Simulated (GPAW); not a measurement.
# 1T-PdTe2 monolayer: work function by functional and basis

How far do functional and basis move the work function of 1T-PdTe2 monolayer?

Method: GPAW, PAW setups; layer in a repeated cell with vacuum, relaxation of atoms and in-plane cell, in the first sound run; inputs show where later runs differ, in GPAW 26.7.0.

Most raw output is cut from this account.

## (1) Set-up

The cell holds 3 atoms: 2 Te and 1 Pd. Cell: a = 4.030 Å, b = 4.030 Å, c = 18.541 Å, α = 90.0°, β = 90.0°, γ = 120.0°. Vacuum lies along c.

## (2) Relaxing the atoms

Forces are removed first; all later runs use this geometry.

run.py reads:

```python
import json
import numpy as np
from ase import Atoms
from ase.filters import FrechetCellFilter
from ase.optimize import BFGS
from gpaw import GPAW, PW

slab = Atoms(
    ['Te', 'Pd', 'Te'],
    positions=[
        [2.01500, 1.16336, 8.00000],
        [0.00000, 0.00000, 9.27050],
        [-0.00000, 2.32672, 10.54100]],
    cell=[[4.03, 0.0, 0.0], [-2.015, 3.49008, 0.0], [0.0, 0.0, 18.541]],
    pbc=[True, True, True])

slab.calc = GPAW(mode=PW(600), xc='PBE', kpts={'size': (9, 9, 1), 'gamma': True},
                 occupations={'name': 'fermi-dirac', 'width': 0.05}, nbands='160%',
                 convergence={'density': 1e-05}, maxiter=200,
                 symmetry={'tolerance': 1e-3}, txt='slab.txt')
result = {}
# The in-plane cell is free; stress needs a cell that repeats along all three vectors
path = []
opt = BFGS(FrechetCellFilter(slab, mask=[1, 1, 0, 0, 0, 1]), maxstep=0.2)
opt.attach(lambda: path.append((slab.get_potential_energy(), slab.positions.tolist(), slab.get_forces().tolist())))
result['relaxed'] = bool(opt.run(fmax=0.02, steps=45))
result['path'] = path
result['cell'] = slab.cell.tolist()
print('in-plane lattice', slab.cell.cellpar().round(4)[[0, 1, 5]])
energy = slab.get_potential_energy()
fermi = slab.calc.get_fermi_level()
v = slab.calc.get_electrostatic_potential().mean((0, 1)) - fermi
n = slab.calc.get_pseudo_density().mean((0, 1))
L = slab.cell[2, 2]
z = np.arange(len(v)) * L / len(v)
low, high = slab.positions[:, 2].min(), slab.positions[:, 2].max()
below, above = np.interp([low - 5.8, high + 5.8], z, v)
slopes = [np.interp(x, z, np.gradient(v, z)) for x in (low - 5.8, high + 5.8)]
eps = np.array([[slab.calc.get_eigenvalues(k, s) for k in range(len(slab.calc.get_ibz_k_points()))]
                for s in range(slab.calc.get_number_of_spins())]) - fermi
top, bottom = eps[eps < 0].max(), eps[eps > 0].min()
dipole = slab.get_dipole_moment()[2]
print(f'energy {energy:.4f} eV, Fermi level {fermi:.4f} eV, dipole {dipole:.5f} e A')
print(f'potential 5.8 A off the faces, from the Fermi level: lower {below:.4f} eV, upper {above:.4f} eV')
print(f'slope of the potential there: lower {slopes[0]:.5f}, upper {slopes[1]:.5f} eV/A')
print(f'nearest levels on the mesh: {top:.4f} and {bottom:.4f} eV')
print('magnetic moment', round(slab.get_magnetic_moment(), 3))
result.update(energy=energy, fermi=fermi, dipole=dipole, below=below, above=above, slopes=slopes, edges=[top, bottom],
              z=z.tolist(), v=v.tolist(), n=n.tolist(), positions=slab.positions.tolist(),
              forces=slab.get_forces(apply_constraint=False).tolist(), moments=slab.get_magnetic_moments().tolist())
json.dump(result, open('result.json', 'w'))
```

Command:

```console
$ OMP_NUM_THREADS=1 OPENBLAS_NUM_THREADS=1 python run.py
```

It took 6 min on 1 thread of Arm Neoverse V2, shared host; peak memory 0.37 GiB.

This step gave:

```yaml
dipole_along_the_normal: -5.15e-4 e·Å
levels_nearest_the_fermi_level_on_the_mesh: -0.08712, 0.1531 eV from the Fermi level
```

The electrostatic potential energy of an electron (without an applied field's), less the Fermi level, planar mean by z:

| z (Å) | electrostatic potential energy of an electron (without an applied field's), less the Fermi level, planar mean (eV) |
| --- | --- |
| 0.0 | 4.53 |
| 0.5 | 4.53 |
| 1.0 | 4.53 |
| 1.5 | 4.53 |
| 2.0 | 4.53 |
| 2.5 | 4.53 |
| 3.0 | 4.53 |
| 3.5 | 4.53 |
| 4.0 | 4.53 |
| 4.5 | 4.53 |
| 5.0 | 4.51 |
| 5.5 | 4.45 |
| 6.0 | 4.23 |
| 6.5 | 3.39 |
| 7.0 | 0.252 |
| 7.5 | -9.05 |
| 8.0 | -15.1 |
| 8.5 | -7.31 |
| 9.0 | -9.14 |
| 9.5 | -9.56 |
| 10.0 | -6.97 |
| 10.5 | -14.7 |
| 11.0 | -10.1 |
| 11.5 | -0.220 |
| 12.0 | 3.26 |
| 12.5 | 4.20 |
| 13.0 | 4.44 |
| 13.5 | 4.51 |
| 14.0 | 4.53 |
| 14.5 | 4.53 |
| 15.0 | 4.53 |
| 15.5 | 4.53 |
| 16.0 | 4.53 |
| 16.5 | 4.53 |
| 17.0 | 4.53 |
| 17.5 | 4.53 |
| 18.0 | 4.53 |

The pseudo valence density, planar mean oscillates, so the rows of the table below give means over windows of 1 Å about each position, cut where the curve ends. Its maxima inside the range that stand out by 2 % of the span (Å: e/Å³): 7.4: 0.234, 9.4: 1.33, 11.1: 0.234. Its minima: 7.9: 0.113, 10.6: 0.113.

Pseudo valence density, planar mean against z; means over each step:

z (Å), pseudo valence density, planar mean (e/Å³) and a bar:
```
        4       0.00 
        5       0.00 
        6       0.02 #
        7       0.15 #####
        8       0.21 #######
        9       0.91 ##############################
       10       0.48 ################
       11       0.18 ######
       12       0.06 ##
       13       0.00 
       14       0.00 
       15       0.00
```

The relaxation lowered the energy of the cell by 0.0956 eV (energies extrapolated to zero smearing; the optimiser's log prints free energies). The largest force left on a free atom is 0.0048 eV/Å.

## (3) The slab's potential

With the geometry fixed, the planar mean of the potential gives the vacuum level on each side.

This step: GPAW, PAW setups; slab in vacuum (GPAW 26.7.0).

The cell differs from the one that the last finished run ended in (c 18.541 → 18.761 Å).

Edit run.py of step 2 so:

```diff
@@ -3,4 +3,2 @@
 from ase import Atoms
-from ase.filters import FrechetCellFilter
-from ase.optimize import BFGS
 from gpaw import GPAW, PW
@@ -10,21 +8,14 @@
     positions=[
-        [2.01500, 1.16336, 8.00000],
-        [0.00000, 0.00000, 9.27050],
-        [-0.00000, 2.32672, 10.54100]],
-    cell=[[4.03, 0.0, 0.0], [-2.015, 3.49008, 0.0], [0.0, 0.0, 18.541]],
-    pbc=[True, True, True])
+        [2.00882, 1.15979, 8.00000],
+        [-0.00000, -0.00000, 9.38036],
+        [-0.00000, 2.31959, 10.76072]],
+    cell=[[4.01765, 0.0, 0.0], [-2.00882, 3.47938, 0.0], [0.0, 0.0, 18.7607]],
+    pbc=[True, True, False])
 
-slab.calc = GPAW(mode=PW(600), xc='PBE', kpts={'size': (9, 9, 1), 'gamma': True},
+slab.calc = GPAW(mode=PW(400), xc='PBE', kpts={'size': (9, 9, 1), 'gamma': True},
                  occupations={'name': 'fermi-dirac', 'width': 0.05}, nbands='160%',
                  convergence={'density': 1e-05}, maxiter=200,
+                 poissonsolver={'dipolelayer': 'xy'},
                  symmetry={'tolerance': 1e-3}, txt='slab.txt')
 result = {}
-# The in-plane cell is free; stress needs a cell that repeats along all three vectors
-path = []
-opt = BFGS(FrechetCellFilter(slab, mask=[1, 1, 0, 0, 0, 1]), maxstep=0.2)
-opt.attach(lambda: path.append((slab.get_potential_energy(), slab.positions.tolist(), slab.get_forces().tolist())))
-result['relaxed'] = bool(opt.run(fmax=0.02, steps=45))
-result['path'] = path
-result['cell'] = slab.cell.tolist()
-print('in-plane lattice', slab.cell.cellpar().round(4)[[0, 1, 5]])
 energy = slab.get_potential_energy()
```

Run time: 26 s. Hardware: 1 thread; peak memory 0.21 GiB.

Numbers from this step:

| Property | Result |
| --- | --- |
| dipole along the normal | -2.40e-4 e·Å |
| levels nearest the Fermi level on the mesh | -0.08740, 0.1534 eV from the Fermi level |
| upper work function | 4.531 eV |
| lower work function | 4.534 eV |

Electrostatic potential energy of an electron (without an applied field's), less the Fermi level, planar mean against z:

z (Å), electrostatic potential energy of an electron (without an applied field's), less the Fermi level, planar mean (eV) and a bar from the least value:
```
      0.0        4.5 ##############################
      0.5        4.5 ##############################
      1.0        4.5 ##############################
      1.5        4.5 ##############################
      2.0        4.5 ##############################
      2.5        4.5 ##############################
      3.0        4.5 ##############################
      3.5        4.5 ##############################
      4.0        4.5 ##############################
      4.5        4.5 ##############################
      5.0        4.5 ##############################
      5.5        4.5 ##############################
      6.0        4.3 ##############################
      6.5        3.7 #############################
      7.0        1.3 #########################
      7.5       -6.4 ##############
      8.0      -15.6 
      8.5       -8.7 ##########
      9.0       -8.0 ###########
      9.5      -10.5 ########
     10.0       -6.6 #############
     10.5      -13.0 ####
     11.0      -12.6 ####
     11.5       -1.8 #####################
     12.0        2.8 ###########################
     12.5        4.1 #############################
     13.0        4.4 ##############################
     13.5        4.5 ##############################
     14.0        4.5 ##############################
     14.5        4.5 ##############################
     15.0        4.5 ##############################
     15.5        4.5 ##############################
     16.0        4.5 ##############################
     16.5        4.5 ##############################
     17.0        4.5 ##############################
     17.5        4.5 ##############################
     18.0        4.5 ##############################
     18.5        4.5 ##############################
```

The pseudo valence density, planar mean oscillates, so the rows of the table below give means over windows of 1 Å about each position, cut where the curve ends. Its maxima inside the range that stand out by 2 % of the span (Å: e/Å³): 7.5: 0.235, 9.4: 1.39, 11.3: 0.235. Its minima: 7.9: 0.104, 10.8: 0.104.

The pseudo valence density, planar mean by z; means over each step:

| z (Å) | pseudo valence density, planar mean (e/Å³) |
| --- | --- |
| 4 | 6.5e-5 |
| 5 | 8.6e-4 |
| 6 | 0.0122 |
| 7 | 0.126 |
| 8 | 0.198 |
| 9 | 0.814 |
| 10 | 0.584 |
| 11 | 0.179 |
| 12 | 0.0817 |
| 13 | 0.00629 |
| 14 | 4.5e-4 |
| 15 | 3.6e-5 |

The potential is flat to 1.4e-5 eV/Å where it is read, so the vacuum is wide enough.

## (4) Self-consistent run: xc = "vdW-DF2"

The same geometry under vdW-DF2, to see how far the functional moves the levels against the vacuum (the van der Waals functionals take revPBE setups).

Edit run.py of step 3 so:

```diff
@@ -14,3 +14,3 @@
 
-slab.calc = GPAW(mode=PW(400), xc='PBE', kpts={'size': (9, 9, 1), 'gamma': True},
+slab.calc = GPAW(mode=PW(400), xc='vdW-DF2', kpts={'size': (9, 9, 1), 'gamma': True},
                  occupations={'name': 'fermi-dirac', 'width': 0.05}, nbands='160%',
```

Elapsed: 33 s, on 1 thread; peak memory 0.39 GiB.

Numbers from this step:

```
dipole along the normal                    : -2.38e-4 e·Å
levels nearest the Fermi level on the mesh : -0.04994, 0.1154 eV from the Fermi level
upper work function                        : 4.941 eV
lower work function                        : 4.944 eV
```

The electrostatic potential energy of an electron (without an applied field's), less the Fermi level, planar mean by z:

z (Å), electrostatic potential energy of an electron (without an applied field's), less the Fermi level, planar mean (eV) and a bar from the least value:
```
      0.0        4.9 ##############################
      0.5        4.9 ##############################
      1.0        4.9 ##############################
      1.5        4.9 ##############################
      2.0        4.9 ##############################
      2.5        4.9 ##############################
      3.0        4.9 ##############################
      3.5        4.9 ##############################
      4.0        4.9 ##############################
      4.5        4.9 ##############################
      5.0        4.9 ##############################
      5.5        4.9 ##############################
      6.0        4.7 ##############################
      6.5        3.9 #############################
      7.0        1.5 #########################
      7.5       -6.4 ##############
      8.0      -15.6 
      8.5       -8.8 ##########
      9.0       -8.1 ###########
      9.5      -10.7 #######
     10.0       -6.7 #############
     10.5      -13.1 ####
     11.0      -12.6 ####
     11.5       -1.7 ####################
     12.0        3.0 ###########################
     12.5        4.4 #############################
     13.0        4.8 ##############################
     13.5        4.9 ##############################
     14.0        4.9 ##############################
     14.5        4.9 ##############################
     15.0        4.9 ##############################
     15.5        4.9 ##############################
     16.0        4.9 ##############################
     16.5        4.9 ##############################
     17.0        4.9 ##############################
     17.5        4.9 ##############################
     18.0        4.9 ##############################
     18.5        4.9 ##############################
```

The pseudo valence density, planar mean oscillates, so the rows of the table below give means over windows of 1 Å about each position, cut where the curve ends. Its maxima inside the range that stand out by 2 % of the span (Å: e/Å³): 7.5: 0.235, 9.4: 1.39, 11.3: 0.235. Its minima: 7.9: 0.103, 10.8: 0.103.

The pseudo valence density, planar mean by z; means over each step:

| z (Å) | pseudo valence density, planar mean (e/Å³) |
| --- | --- |
| 4 | 9.4e-5 |
| 5 | 0.00108 |
| 6 | 0.0132 |
| 7 | 0.126 |
| 8 | 0.197 |
| 9 | 0.814 |
| 10 | 0.584 |
| 11 | 0.178 |
| 12 | 0.0821 |
| 13 | 0.00704 |
| 14 | 5.9e-4 |
| 15 | 5.4e-5 |

Force by atom:

| atom | x (eV/Å) | y (eV/Å) | z (eV/Å) | size |
| --- | --- | --- | --- | --- |
| Te1 | 0.00 | 0.00 | -1.22 | 1.22 |
| Pd2 | 0.00 | 0.00 | 0.00 | 0.00 |
| Te3 | 0.00 | 0.00 | 1.22 | 1.22 |

The upper face's work function is 4.941 eV, against 4.531 eV in the first plane-wave PBE run at this geometry.

## (5) Self-consistent run: xc = "revPBE"

The same geometry under revPBE, to see how far the functional moves the levels against the vacuum.

Edit run.py of step 4 so:

```diff
@@ -14,3 +14,3 @@
 
-slab.calc = GPAW(mode=PW(400), xc='vdW-DF2', kpts={'size': (9, 9, 1), 'gamma': True},
+slab.calc = GPAW(mode=PW(400), xc='revPBE', kpts={'size': (9, 9, 1), 'gamma': True},
                  occupations={'name': 'fermi-dirac', 'width': 0.05}, nbands='160%',
```

Elapsed: 26 s, on 1 thread; peak memory 0.21 GiB.

This step gave:

```
dipole along the normal                    : -2.39e-4 e·Å
levels nearest the Fermi level on the mesh : -0.09878, 0.1644 eV from the Fermi level
upper work function                        : 4.425 eV
lower work function                        : 4.428 eV
```

The electrostatic potential energy of an electron (without an applied field's), less the Fermi level, planar mean by z:

z (Å), electrostatic potential energy of an electron (without an applied field's), less the Fermi level, planar mean (eV) and a bar from the least value:
```
      0.0        4.4 ##############################
      0.5        4.4 ##############################
      1.0        4.4 ##############################
      1.5        4.4 ##############################
      2.0        4.4 ##############################
      2.5        4.4 ##############################
      3.0        4.4 ##############################
      3.5        4.4 ##############################
      4.0        4.4 ##############################
      4.5        4.4 ##############################
      5.0        4.4 ##############################
      5.5        4.4 ##############################
      6.0        4.2 ##############################
      6.5        3.6 #############################
      7.0        1.2 #########################
      7.5       -6.5 ##############
      8.0      -15.6 
      8.5       -8.8 ##########
      9.0       -8.0 ###########
      9.5      -10.6 ########
     10.0       -6.6 #############
     10.5      -13.1 ####
     11.0      -12.7 ####
     11.5       -1.8 #####################
     12.0        2.7 ###########################
     12.5        4.0 #############################
     13.0        4.3 ##############################
     13.5        4.4 ##############################
     14.0        4.4 ##############################
     14.5        4.4 ##############################
     15.0        4.4 ##############################
     15.5        4.4 ##############################
     16.0        4.4 ##############################
     16.5        4.4 ##############################
     17.0        4.4 ##############################
     17.5        4.4 ##############################
     18.0        4.4 ##############################
     18.5        4.4 ##############################
```

The upper face's work function is 4.425 eV, against 4.531 eV in the first plane-wave PBE run at this geometry.

## (6) Self-consistent run: xc = "LDA"

The same geometry under LDA, to see how far the functional moves the levels against the vacuum.

Edit run.py of step 5 so:

```diff
@@ -14,3 +14,3 @@
 
-slab.calc = GPAW(mode=PW(400), xc='revPBE', kpts={'size': (9, 9, 1), 'gamma': True},
+slab.calc = GPAW(mode=PW(400), xc='LDA', kpts={'size': (9, 9, 1), 'gamma': True},
                  occupations={'name': 'fermi-dirac', 'width': 0.05}, nbands='160%',
```

Run time: 26 s. Hardware: 1 thread; peak memory 0.2 GiB.

Numbers from this step:

- dipole along the normal: -2.48e-4 e·Å
- levels nearest the Fermi level on the mesh: -0.07580, 0.1405 eV from the Fermi level
- upper work function: 4.798 eV
- lower work function: 4.801 eV

The upper face's work function is 4.798 eV, against 4.531 eV in the first plane-wave PBE run at this geometry.

## (7) OptPBE vdW: xc = "optPBE-vdW"

The same geometry under optPBE-vdW, to see how far the functional moves the levels against the vacuum (the van der Waals functionals take revPBE setups).

Edit run.py of step 6 so:

```diff
@@ -14,3 +14,3 @@
 
-slab.calc = GPAW(mode=PW(400), xc='LDA', kpts={'size': (9, 9, 1), 'gamma': True},
+slab.calc = GPAW(mode=PW(400), xc='optPBE-vdW', kpts={'size': (9, 9, 1), 'gamma': True},
                  occupations={'name': 'fermi-dirac', 'width': 0.05}, nbands='160%',
```

Wall time 37 s (1 thread); peak memory 0.39 GiB.

This step gave:

```
dipole along the normal                    : -2.39e-4 e·Å
levels nearest the Fermi level on the mesh : -0.06989, 0.1349 eV from the Fermi level
upper work function                        : 4.775 eV
lower work function                        : 4.778 eV
```

The upper face's work function is 4.775 eV, against 4.531 eV in the first plane-wave PBE run at this geometry.

(Part 1 of 2 ends here.)

[Logs are printed without paths, hosts, clocks, repeated set-up lines and the standing remarks that a program may print on its own settings, such as how far it seeks lower states.]

[Hosts, paths, dates, database ids (printed as entryN), source tags and the programs' standing remarks are cut or masked in the printed files.]
